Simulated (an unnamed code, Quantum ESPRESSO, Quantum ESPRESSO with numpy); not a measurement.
# Quantum ESPRESSO and the unnamed code on the carriers of ZnH2 (invented, CdI2 type), part 2 of 4

How far can the band-edge numbers of ZnH2 (invented, CdI2 type) be trusted? Compute them twice, with different programs.

Quantum ESPRESSO 7.5 and the unnamed code; DFT PBEsol, scalar-relativistic, plane waves, GBRV ultrasoft pseudopotentials (the session's first sound run).

So far. Step 2 (Ground state, Quantum ESPRESSO): At this level the gap is 1.72 eV on the k-mesh of the self-consistent run, which can miss the band edges.

## 3. Bands over the whole zone, Quantum ESPRESSO

Transport needs the bands over the whole zone. They are solved at fixed density on 18×18×10 points, with empty bands.

The input, nscf.in:

```
 &control
  verbosity = 'high'
    calculation='nscf',
    prefix='x',
    outdir='./tmp',
    pseudo_dir='./pseudo',
 /
 &system
  nbnd = 20
    ibrav=0,
    nat=3,
    ntyp=2,
    ecutwfc=45.0,
    ecutrho=270.0,
    occupations='fixed',
 /
 &electrons
  diago_full_acc = .true.
  diago_thr_init = 1.0d-9
    conv_thr=1.0d-12,
    mixing_beta=0.7,
    electron_maxstep=100,
 /
ATOMIC_SPECIES
 Zn     65.3800  Zn.upf
 H       1.0080  H.upf
CELL_PARAMETERS angstrom
     2.738822204    0.000000000    0.000000000
    -1.369411102    2.371889605    0.000000000
     0.000000000    0.000000000    4.262202434
ATOMIC_POSITIONS crystal
 Zn     0.000000000   0.000000000   0.000000000
 H      0.333333333   0.666666667   0.231082425
 H      0.666666667   0.333333333   0.768917575
K_POINTS automatic
 18 18 10 0 0 0
```

Run with:

```sh
> OMP_NUM_THREADS=1 mpirun -n 4 pw.x -nk 4 -in nscf.in > nscf.out
```

Log:

```text
[banner, memory and clock lines left out]
Program PWSCF v.7.5

     Atomic positions and unit cell read from directory:
     ./tmp/x.save/

     Message from routine setup:
     using ibrav=0 with symmetry is DISCOURAGED, use correct ibrav instead

     G-vector sticks info

     bravais-lattice index     =            0
     lattice parameter (alat)  =       5.1756  a.u.
     unit-cell volume          =     186.8482 (a.u.)^3
     number of atoms/cell      =            3
     number of atomic types    =            2
     number of electrons       =        22.00
     number of Kohn-Sham states=           20
     kinetic-energy cutoff     =      45.0000  Ry
     charge density cutoff     =     270.0000  Ry
     Exchange-correlation= SLA  PW   PSX  PSC
                           (   1   4  10   8   0   0   0)

     celldm(1)=   5.175624  celldm(2)=   0.000000  celldm(3)=   0.000000
     celldm(4)=   0.000000  celldm(5)=   0.000000  celldm(6)=   0.000000

     crystal axes: (cart. coord. in units of alat)
               a(1) = (   1.000000   0.000000   0.000000 )
               a(2) = (  -0.500000   0.866025   0.000000 )
               a(3) = (   0.000000   0.000000   1.556217 )

     reciprocal axes: (cart. coord. in units 2 pi/alat)
               b(1) = (  1.000000  0.577350 -0.000000 )
               b(2) = (  0.000000  1.154701  0.000000 )
               b(3) = (  0.000000 -0.000000  0.642584 )

     PseudoPot. # 1 for Zn read from file:
     ./pseudo/Zn.upf
     Pseudo is Ultrasoft, Zval = 20.0
     Using radial grid of  943 points,  6 beta functions with:
                l(1) =   0
                l(2) =   0
                l(3) =   1
                l(4) =   1
                l(5) =   2
                l(6) =   2
     Q(r) pseudized with  8 coefficients,  rinner =    1.100   1.100   1.100
                                                       1.100   1.100

     PseudoPot. # 2 for H  read from file:
     ./pseudo/H.upf
     Pseudo is Ultrasoft, Zval =  1.0
     Using radial grid of  615 points,  2 beta functions with:
                l(1) =   0
                l(2) =   0
     Q(r) pseudized with  8 coefficients,  rinner =    0.700

     atomic species   valence    mass     pseudopotential
     Zn               20.00    65.38000     Zn( 1.00)
     H                 1.00     1.00800     H ( 1.00)

     12 Sym. Ops., with inversion, found

   Cartesian axes

     site n.     atom                  positions (alat units)
         1        Zn     tau(   1) = (   0.0000000   0.0000000   0.0000000  )
         2        H      tau(   2) = (  -0.0000000   0.5773503   0.3596145  )
         3        H      tau(   3) = (   0.5000000   0.2886751   1.1966028  )

   Crystallographic axes

     site n.     atom                  positions (cryst. coord.)
         1        Zn     tau(   1) = (  0.0000000  0.0000000  0.0000000  )
         2        H      tau(   2) = (  0.3333333  0.6666667  0.2310824  )
         3        H      tau(   3) = (  0.6666667  0.3333333  0.7689176  )

     number of k points=   330
                       cart. coord. in units 2pi/alat
        k(    1) = (   0.0000000   0.0000000   0.0000000), wk =   0.0006173
        k(    2) = (   0.0000000   0.0000000   0.0642584), wk =   0.0012346
        k(    3) = (   0.0000000   0.0000000   0.1285168), wk =   0.0012346
        k(    4) = (   0.0000000   0.0000000   0.1927751), wk =   0.0012346
        k(    5) = (   0.0000000   0.0000000   0.2570335), wk =   0.0012346
        k(    6) = (   0.0000000   0.0000000  -0.3212919), wk =   0.0006173
        [...]

                       cryst. coord.
        k(    1) = (   0.0000000   0.0000000   0.0000000), wk =   0.0006173
        k(    2) = (   0.0000000   0.0000000   0.1000000), wk =   0.0012346
        k(    3) = (   0.0000000   0.0000000   0.2000000), wk =   0.0012346
        k(    4) = (   0.0000000   0.0000000   0.3000000), wk =   0.0012346
        k(    5) = (   0.0000000   0.0000000   0.4000000), wk =   0.0012346
        k(    6) = (   0.0000000   0.0000000  -0.5000000), wk =   0.0006173
        [...]

     Dense  grid:    14053 G-vectors     FFT dimensions: (  27,  27,  45)

     Smooth grid:     7571 G-vectors     FFT dimensions: (  24,  24,  36)

     The potential is recalculated from file :
     ./tmp/x.save/charge-density

     Starting wfcs are   15 randomized atomic wfcs +    5 random wfcs

     Band Structure Calculation
     Davidson diagonalization with overlap

     Computing kpt #:     1  of    83 on this pool

     Computing kpt #:     2  of    83 on this pool

     Computing kpt #:     3  of    83 on this pool

     Computing kpt #:     4  of    83 on this pool

     Computing kpt #:     5  of    83 on this pool

     Computing kpt #:     6  of    83 on this pool

     Computing kpt #:     7  of    83 on this pool

     Computing kpt #:     8  of    83 on this pool

     Computing kpt #:     9  of    83 on this pool

     Computing kpt #:    10  of    83 on this pool

     Computing kpt #:    11  of    83 on this pool

     Computing kpt #:    12  of    83 on this pool

     Computing kpt #:    13  of    83 on this pool

     Computing kpt #:    14  of    83 on this pool

     Computing kpt #:    15  of    83 on this pool

     Computing kpt #:    16  of    83 on this pool

[...]
Computing kpt #:    76  of    83 on this pool

     Computing kpt #:    77  of    83 on this pool

     Computing kpt #:    78  of    83 on this pool

     Computing kpt #:    79  of    83 on this pool

     Computing kpt #:    80  of    83 on this pool

     Computing kpt #:    81  of    83 on this pool

     Computing kpt #:    82  of    83 on this pool

     Computing kpt #:    83  of    83 on this pool

     ethr =  1.00E-09,  avg # of iterations = 18.6

     End of band structure calculation

          k = 0.0000 0.0000 0.0000 (   965 PWs)   bands (ev):

  -119.3555 -73.6848 -73.6706 -73.6706  -4.3390  -0.8655  -0.8425  -0.8425
    -0.3763  -0.3763   2.5305   9.8202  19.5466  20.8948  23.3786  23.3786
    25.4044  25.4044  29.9430  30.5436

          k = 0.0000 0.0000 0.0643 (   965 PWs)   bands (ev):

  -119.3555 -73.6848 -73.6707 -73.6707  -4.3010  -0.8539  -0.8424  -0.8424
    -0.3767  -0.3767   2.3101  10.1983  19.5409  20.7973  23.4187  23.4187
    25.4532  25.4532  28.4207  30.7424

          k = 0.0000 0.0000 0.1285 (   959 PWs)   bands (ev):

  -119.3555 -73.6847 -73.6707 -73.6707  -4.1966  -0.8422  -0.8422  -0.8166
    -0.3774  -0.3774   1.7769  11.2051  19.4047  20.5928  23.5281  23.5281
    25.5927  25.5927  26.5432  29.9444

          k = 0.0000 0.0000 0.1928 (   965 PWs)   bands (ev):

  -119.3555 -73.6847 -73.6707 -73.6707  -4.0560  -0.8420  -0.8420  -0.7469
    -0.3783  -0.3783   1.1604  12.6119  18.7766  20.5602  23.6736  23.6736
    24.9119  25.7965  25.7965  29.3013

     [... levels at further points cut ...]
          k =-0.2778 0.5453-0.2570 (   948 PWs)   bands (ev):

  -119.3535 -73.6869 -73.6831 -73.6822  -1.5489  -1.2449  -0.8637  -0.6779
    -0.4104   3.5934   4.9834   8.4241  10.5441  11.6323  12.8064  22.0536
    23.3596  25.7558  27.0701  28.5726

     highest occupied, lowest unoccupied level (ev):     5.8026    7.5273

     XML data file, pseudopotentials, collected wavefunctions
```

Numbers from this step:

| Item | Value |
| --- | --- |
| gap on the band mesh | 1.725 eV |

## 4. Effective masses, Quantum ESPRESSO

The curvature is taken from levels at small steps around each extremum, in 13 directions and at two step lengths.

bands.in, as its differences from nscf.in of step 3:

```diff
@@ -2,3 +2,3 @@
   verbosity = 'high'
-    calculation='nscf',
+    calculation='bands',
     prefix='x',
@@ -34,3 +34,12 @@
  H      0.666666667   0.333333333   0.768917575
-K_POINTS automatic
- 18 18 10 0 0 0
+K_POINTS crystal
+ 159
+   0.333333333  0.333333333  0.000000000 1
+   0.350769217  0.324615392  0.000000000 1
+   0.333333333  0.348433252  0.000000000 1
+   0.333333333  0.333333333  0.027134023 1
+   0.345662365  0.337846072  0.000000000 1
+   0.345662365  0.316491563  0.000000000 1
+   0.345662365  0.327168818  0.019186652 1
+   0.345662365  0.327168818 -0.019186652 1
+      [... 151 more points cut here ...]
```

Run with:

```sh
> OMP_NUM_THREADS=1 mpirun -n 4 pw.x -nk 4 -in bands.in > bands.out
```

Log:

```text
[banner, memory and clock lines left out]
Program PWSCF v.7.5

     Atomic positions and unit cell read from directory:
     ./tmp/x.save/

     Message from routine setup:
     using ibrav=0 with symmetry is DISCOURAGED, use correct ibrav instead

     G-vector sticks info

     bravais-lattice index     =            0
     lattice parameter (alat)  =       5.1756  a.u.
     unit-cell volume          =     186.8482 (a.u.)^3
     number of atoms/cell      =            3
     number of atomic types    =            2
     number of electrons       =        22.00
     number of Kohn-Sham states=           20
     kinetic-energy cutoff     =      45.0000  Ry
     charge density cutoff     =     270.0000  Ry
     Exchange-correlation= SLA  PW   PSX  PSC
                           (   1   4  10   8   0   0   0)

     celldm(1)=   5.175624  celldm(2)=   0.000000  celldm(3)=   0.000000
     celldm(4)=   0.000000  celldm(5)=   0.000000  celldm(6)=   0.000000

     crystal axes: (cart. coord. in units of alat)
               a(1) = (   1.000000   0.000000   0.000000 )
               a(2) = (  -0.500000   0.866025   0.000000 )
               a(3) = (   0.000000   0.000000   1.556217 )

     reciprocal axes: (cart. coord. in units 2 pi/alat)
               b(1) = (  1.000000  0.577350 -0.000000 )
               b(2) = (  0.000000  1.154701  0.000000 )
               b(3) = (  0.000000 -0.000000  0.642584 )

     PseudoPot. # 1 for Zn read from file:
     ./pseudo/Zn.upf
     Pseudo is Ultrasoft, Zval = 20.0
     Using radial grid of  943 points,  6 beta functions with:
                l(1) =   0
                l(2) =   0
                l(3) =   1
                l(4) =   1
                l(5) =   2
                l(6) =   2
     Q(r) pseudized with  8 coefficients,  rinner =    1.100   1.100   1.100
                                                       1.100   1.100

     PseudoPot. # 2 for H  read from file:
     ./pseudo/H.upf
     Pseudo is Ultrasoft, Zval =  1.0
     Using radial grid of  615 points,  2 beta functions with:
                l(1) =   0
                l(2) =   0
     Q(r) pseudized with  8 coefficients,  rinner =    0.700

     atomic species   valence    mass     pseudopotential
     Zn               20.00    65.38000     Zn( 1.00)
     H                 1.00     1.00800     H ( 1.00)

     12 Sym. Ops., with inversion, found

   Cartesian axes

     site n.     atom                  positions (alat units)
         1        Zn     tau(   1) = (   0.0000000   0.0000000   0.0000000  )
         2        H      tau(   2) = (  -0.0000000   0.5773503   0.3596145  )
         3        H      tau(   3) = (   0.5000000   0.2886751   1.1966028  )

   Crystallographic axes

     site n.     atom                  positions (cryst. coord.)
         1        Zn     tau(   1) = (  0.0000000  0.0000000  0.0000000  )
         2        H      tau(   2) = (  0.3333333  0.6666667  0.2310824  )
         3        H      tau(   3) = (  0.6666667  0.3333333  0.7689176  )

     number of k points=   159
                       cart. coord. in units 2pi/alat
        k(    1) = (   0.3333333   0.5773503   0.0000000), wk =   0.0125786
        k(    2) = (   0.3507692   0.5773503   0.0000000), wk =   0.0125786
        k(    3) = (   0.3333333   0.5947862   0.0000000), wk =   0.0125786
        k(    4) = (   0.3333333   0.5773503   0.0174359), wk =   0.0125786
        k(    5) = (   0.3456624   0.5896793   0.0000000), wk =   0.0125786
        k(    6) = (   0.3456624   0.5650212   0.0000000), wk =   0.0125786
        [...]

                       cryst. coord.
        k(    1) = (   0.3333333   0.3333333   0.0000000), wk =   0.0125786
        k(    2) = (   0.3507692   0.3246154   0.0000000), wk =   0.0125786
        k(    3) = (   0.3333333   0.3484333   0.0000000), wk =   0.0125786
        k(    4) = (   0.3333333   0.3333333   0.0271340), wk =   0.0125786
        k(    5) = (   0.3456624   0.3378461   0.0000000), wk =   0.0125786
        k(    6) = (   0.3456624   0.3164916   0.0000000), wk =   0.0125786
        [...]

     Dense  grid:    14053 G-vectors     FFT dimensions: (  27,  27,  45)

     Smooth grid:     7571 G-vectors     FFT dimensions: (  24,  24,  36)

     The potential is recalculated from file :
     ./tmp/x.save/charge-density

     Starting wfcs are   15 randomized atomic wfcs +    5 random wfcs

     Band Structure Calculation
     Davidson diagonalization with overlap

     Computing kpt #:     1  of    40 on this pool

     Computing kpt #:     2  of    40 on this pool

     Computing kpt #:     3  of    40 on this pool

     Computing kpt #:     4  of    40 on this pool

     Computing kpt #:     5  of    40 on this pool

     Computing kpt #:     6  of    40 on this pool

     Computing kpt #:     7  of    40 on this pool

     Computing kpt #:     8  of    40 on this pool

     Computing kpt #:     9  of    40 on this pool

     Computing kpt #:    10  of    40 on this pool

     Computing kpt #:    11  of    40 on this pool

     Computing kpt #:    12  of    40 on this pool

     Computing kpt #:    13  of    40 on this pool

     Computing kpt #:    14  of    40 on this pool

     Computing kpt #:    15  of    40 on this pool

     Computing kpt #:    16  of    40 on this pool

[...]
Computing kpt #:    33  of    40 on this pool

     Computing kpt #:    34  of    40 on this pool

     Computing kpt #:    35  of    40 on this pool

     Computing kpt #:    36  of    40 on this pool

     Computing kpt #:    37  of    40 on this pool

     Computing kpt #:    38  of    40 on this pool

     Computing kpt #:    39  of    40 on this pool

     Computing kpt #:    40  of    40 on this pool

     ethr =  1.00E-09,  avg # of iterations = 16.5

     End of band structure calculation

          k = 0.3333 0.5774 0.0000 (   954 PWs)   bands (ev):

  -119.3535 -73.6852 -73.6852 -73.6822  -1.3971  -1.3971  -0.7588  -0.7588
    -0.4523   4.1535   4.1535   7.5273  13.3772  13.3772  14.3234  17.8408
    17.8408  19.8930  32.1709  32.1709

          k = 0.3508 0.5774 0.0000 (   954 PWs)   bands (ev):

  -119.3535 -73.6857 -73.6846 -73.6822  -1.4337  -1.3602  -0.7824  -0.7354
    -0.4520   3.9194   4.3684   7.5548  13.2150  13.4658  14.4110  17.6055
    18.0595  19.9364  31.7781  32.4258

          k = 0.3333 0.5948 0.0000 (   954 PWs)   bands (ev):

  -119.3535 -73.6857 -73.6846 -73.6822  -1.4355  -1.3583  -0.7832  -0.7345
    -0.4521   3.9284   4.3583   7.5556  13.2455  13.4294  14.4165  17.6245
    18.0365  19.9408  31.7257  32.4881

          k = 0.3333 0.5774 0.0174 (   954 PWs)   bands (ev):

  -119.3535 -73.6852 -73.6852 -73.6822  -1.3972  -1.3972  -0.7588  -0.7588
    -0.4520   4.1555   4.1555   7.5313  13.3522  13.3522  14.2943  17.8799
    17.8799  19.9354  32.1675  32.1675

     [... levels at further points cut ...]
          k = 0.2549 0.3865-0.0201 (   952 PWs)   bands (ev):

  -119.3538 -73.6869 -73.6827 -73.6785  -1.6190  -1.3241  -0.9165  -0.6049
    -0.4435   0.8430   5.8011   9.9214  11.4923  13.2429  16.3928  17.8547
    21.2110  22.8329  27.3264  30.5824

     XML data file, pseudopotentials, collected wavefunctions
```

This step gave:

```yaml
gap: 1.686 eV
least_direct_gap_at_the_extrema: 3.163 eV
```

Principal masses from central differences at 0.008 and 0.03 1/Å; none where several bands meet, where no mass tensor could be fitted or where the gap at the point is too small for a parabola; 0.04 and 0.08 1/Å away from Γ, extrapolated to zero step, since the plane-wave count jumps with k. Band extrema:

```csv
band,point,k1,k2,k3,valleys in the zone,degeneracy,E - E_VBM (eV),direct gap there (eV),m1 (m_e),m2 (m_e),m3 (m_e),DOS mass of one valley (m_e),conductivity mass (m_e),non-parabolicity (1/eV)
conduction,K,0.3333,0.3333,0,2,1,1.686,3.374,0.214,0.214,1.54,0.414,0.301,-
conduction,"(0,0.44,-0.42)",0,0.4405,-0.418,6,1,2.258,3.163,0.132,0.758,1.11,0.481,0.306,-
valence,Γ-K 0.70,0.2348,0.2348,0,6,1,0,3.985,0.32,0.569,1.14,0.593,0.521,-
```

Cartesian directions of the cell. Directional masses, by row:

```csv
band,point,branch from the edge,offset from the edge (eV),m along 100 (m_e),m along 010 (m_e),m along 001 (m_e),m along 110 (m_e),m along 101 (m_e),m along 011 (m_e),m along 111 (m_e)
conduction,K,1,0,0.214,0.214,1.54,0.214,0.376,0.376,0.301
conduction,"(0,0.44,-0.42)",1,0,1.11,0.135,0.671,0.241,0.838,0.183,0.253
valence,Γ-K 0.70,1,0,0.502,0.364,0.985,0.331,0.818,0.49,0.44
```

The refined gap is 1.686 eV, 39 meV under the value on the ground-state mesh, which misses an extremum.

## 5. Transport from the interpolated bands, Quantum ESPRESSO

Boltzmann transport with one relaxation time: doping only moves the chemical potential, and τ drops out of the Seebeck and Hall coefficients.

This step: DFT PBEsol, scalar-relativistic, plane waves, GBRV ultrasoft pseudopotentials (Quantum ESPRESSO with numpy post-processing).

Numbers from this step:

```
hole density-of-states mass at 300 K     : 2.05 m_e, all valleys
electron density-of-states mass at 300 K : 0.677 m_e, all valleys; rough where light
gap used                                 : 1.686 eV
```

Mean of the diagonal. Table of Seebeck coefficient by n-type doping:

```csv
n-type doping (cm^-3),300 K (μV/K),600 K (μV/K),900 K (μV/K)
1.0e17,-638,-728,-781
1.0e18,-440,-530,-585
3.0e18,-347,-436,-491
1.0e19,-247,-334,-388
3.0e19,-,-243,-296
1.0e20,-,-152,-200
3.0e20,-,-86.6,-127
1.0e21,-25.8,-54.8,-88.5
```

Mean of the diagonal. Table of Seebeck coefficient by p-type doping:

```csv
p-type doping (cm^-3),300 K (μV/K),600 K (μV/K),900 K (μV/K)
1.0e17,787,883,941
1.0e18,588,684,747
3.0e18,494,590,652
1.0e19,391,486,549
3.0e19,298,393,454
1.0e20,202,292,352
3.0e20,125,205,263
1.0e21,66.3,126,175
```

Settings: bands on 18×18×10 points, 1863 star functions (5 a point), sums on 96×96×55; no shift of the gap.

(Part 2 of 4 ends here.)

[Launcher and loader lines and one remark on files are left out of these logs.]

[Logs are printed without paths, hosts, clocks, repeated set-up lines and the standing remarks that a program may print on its own settings, such as how far it seeks lower states.]

[Hosts, paths, dates, database ids (printed as entryN), source tags and the programs' standing remarks are cut or masked in the printed files.]
